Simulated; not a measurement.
# Calculated records

```
1T-HgF2 monolayer in a perpendicular field
1.0
     3.66589    0.00000    0.00000
    -1.83295    3.17476    0.00000
     0.00000    0.00000   20.02929
F Hg
2 1
Direct
  0.66667 0.33333 0.44934
  0.33333 0.66667 0.55066
  0.00000 0.00000 0.50000
# method: plane-wave DFT, PBE-D3(BJ), built-in PAW (and 1 further level or step)
# program: unnamed code
# settings of one run: cutoff 420 eV, 18×18×1 k-mesh, smearing width 0.02585 eV, 1 layers, stack 1T-HgF2 monolayer
# cost: 4 runs, 90 s in all on 2 threads of Intel Xeon Platinum 8488C (Sapphire Rapids), shared host (the runs of this entry)
# notes: The program’s warnings: xc potential rough in thin density. Semilocal functionals give gaps that are too small, and excitons are not included. Spin-orbit coupling is left out, which matters for the bands of elements this heavy.
# gap without field: 1.86 eV
# ionisation energy, upper face: 8.18 eV
# electron affinity, upper face: 6.32 eV
# equivalent conductor thickness, atoms held: 2.51 Å
```

```
Cl-CC-Cl chair monolayer in a perpendicular field
1.0
     2.89527    0.00000    0.00000
    -1.44763    2.50738    0.00000
     0.00000    0.00000   22.00643
Cl C
2 2
Direct
  0.66667 0.33333 0.40897
  0.33333 0.66667 0.59103
  0.66667 0.33333 0.48851
  0.33333 0.66667 0.51149
# method: plane-wave DFT, PBE-D3(BJ), built-in PAW (and 1 further level or step)
# program: unnamed code
# settings of one run: cutoff 420 eV, 24×24×1 k-mesh, smearing width 0.02585 eV, 1 layers, stack Cl-CC-Cl chair monolayer
# cost: 4 runs, 72 s in all on 2 threads of Intel Xeon Platinum 8488C (Sapphire Rapids), shared host (the runs of this entry)
# notes: The program’s warnings: xc potential rough in thin density. Semilocal functionals give gaps that are too small, and excitons are not included.
# gap without field: 1.51 eV
# ionisation energy, upper face: 3.85 eV
# electron affinity, upper face: 2.35 eV
# equivalent conductor thickness, atoms held: 5.46 Å
```

[Logs are printed without paths, hosts, clocks, repeated set-up lines and the standing remarks that a program may print on its own settings, such as how far it seeks lower states.]

[Hosts, paths, dates, database ids (printed as entryN), source tags and the programs' standing remarks are cut or masked in the printed files.]

[Maps of the electrostatic potential energy from the program leave out the sawtooth potential of an applied field or a dipole correction, so their vacuum need not be flat; planar profiles and work functions include it.]
